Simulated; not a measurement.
# Calculated records

### A hypothetical structure for PtPb3S

The structure is cubic, space group Pm-3m (No. 221). The conventional cell has a = 5.378 Å, b = 5.378 Å, c = 5.378 Å, α = 90.00°, β = 90.00°, γ = 90.00°. Nearest to Pb lie 2 S at 2.69 Å. Nearest to Pt lie 12 Pb at 3.80 Å. Nearest to S lie 6 Pb at 2.69 Å. Farther neighbours and most contacts between anions are not listed.

```xyz
5
Lattice="5.3783 0.0000 0.0000 0.0000 5.3783 0.0000 0.0000 0.0000 5.3783" Properties=species:S:1:pos:R:3 pbc="T T T"
Pb    2.6892    2.6892    0.0000
Pb    2.6892    0.0000    2.6892
Pb    0.0000    2.6892    2.6892
Pt    0.0000    0.0000    0.0000
S     2.6892    2.6892    2.6892
```

```
method               : DFT, r2SCAN, plane-wave PAW, default files, scalar-relativistic, no spin, cell and ions relaxed at zero pressure
program              : unnamed code
settings             : cutoff 500 eV, 6×6×6 k-mesh, Fermi-Dirac occupations, smearing width 0.05 eV
cost                 : 1 run, 21 s in all on 4 threads of Arm Neoverse V2, shared host (the runs of this entry)
notes                : Spin-orbit coupling is left out, which can matter for elements this heavy. The runs have no spin, and magnetism wasn’t tested.
space group, relaxed : Pm-3m
conventional cell    : a = 5.378, b = 5.378, c = 5.378 Å; α = 90.0°, β = 90.0°, γ = 90.0°
volume per atom      : 31.12 Å³ (guess 21.14)
```

PtPb3S relaxes to Pm-3m with a = 5.378, b = 5.378 and c = 5.378 Å. The guessed volume was 32 % too small.

[Logs are printed without paths, hosts, clocks, repeated set-up lines and the standing remarks that a program may print on its own settings, such as how far it seeks lower states.]

[Hosts, paths, dates, database ids (printed as entryN), source tags and the programs' standing remarks are cut or masked in the printed files.]
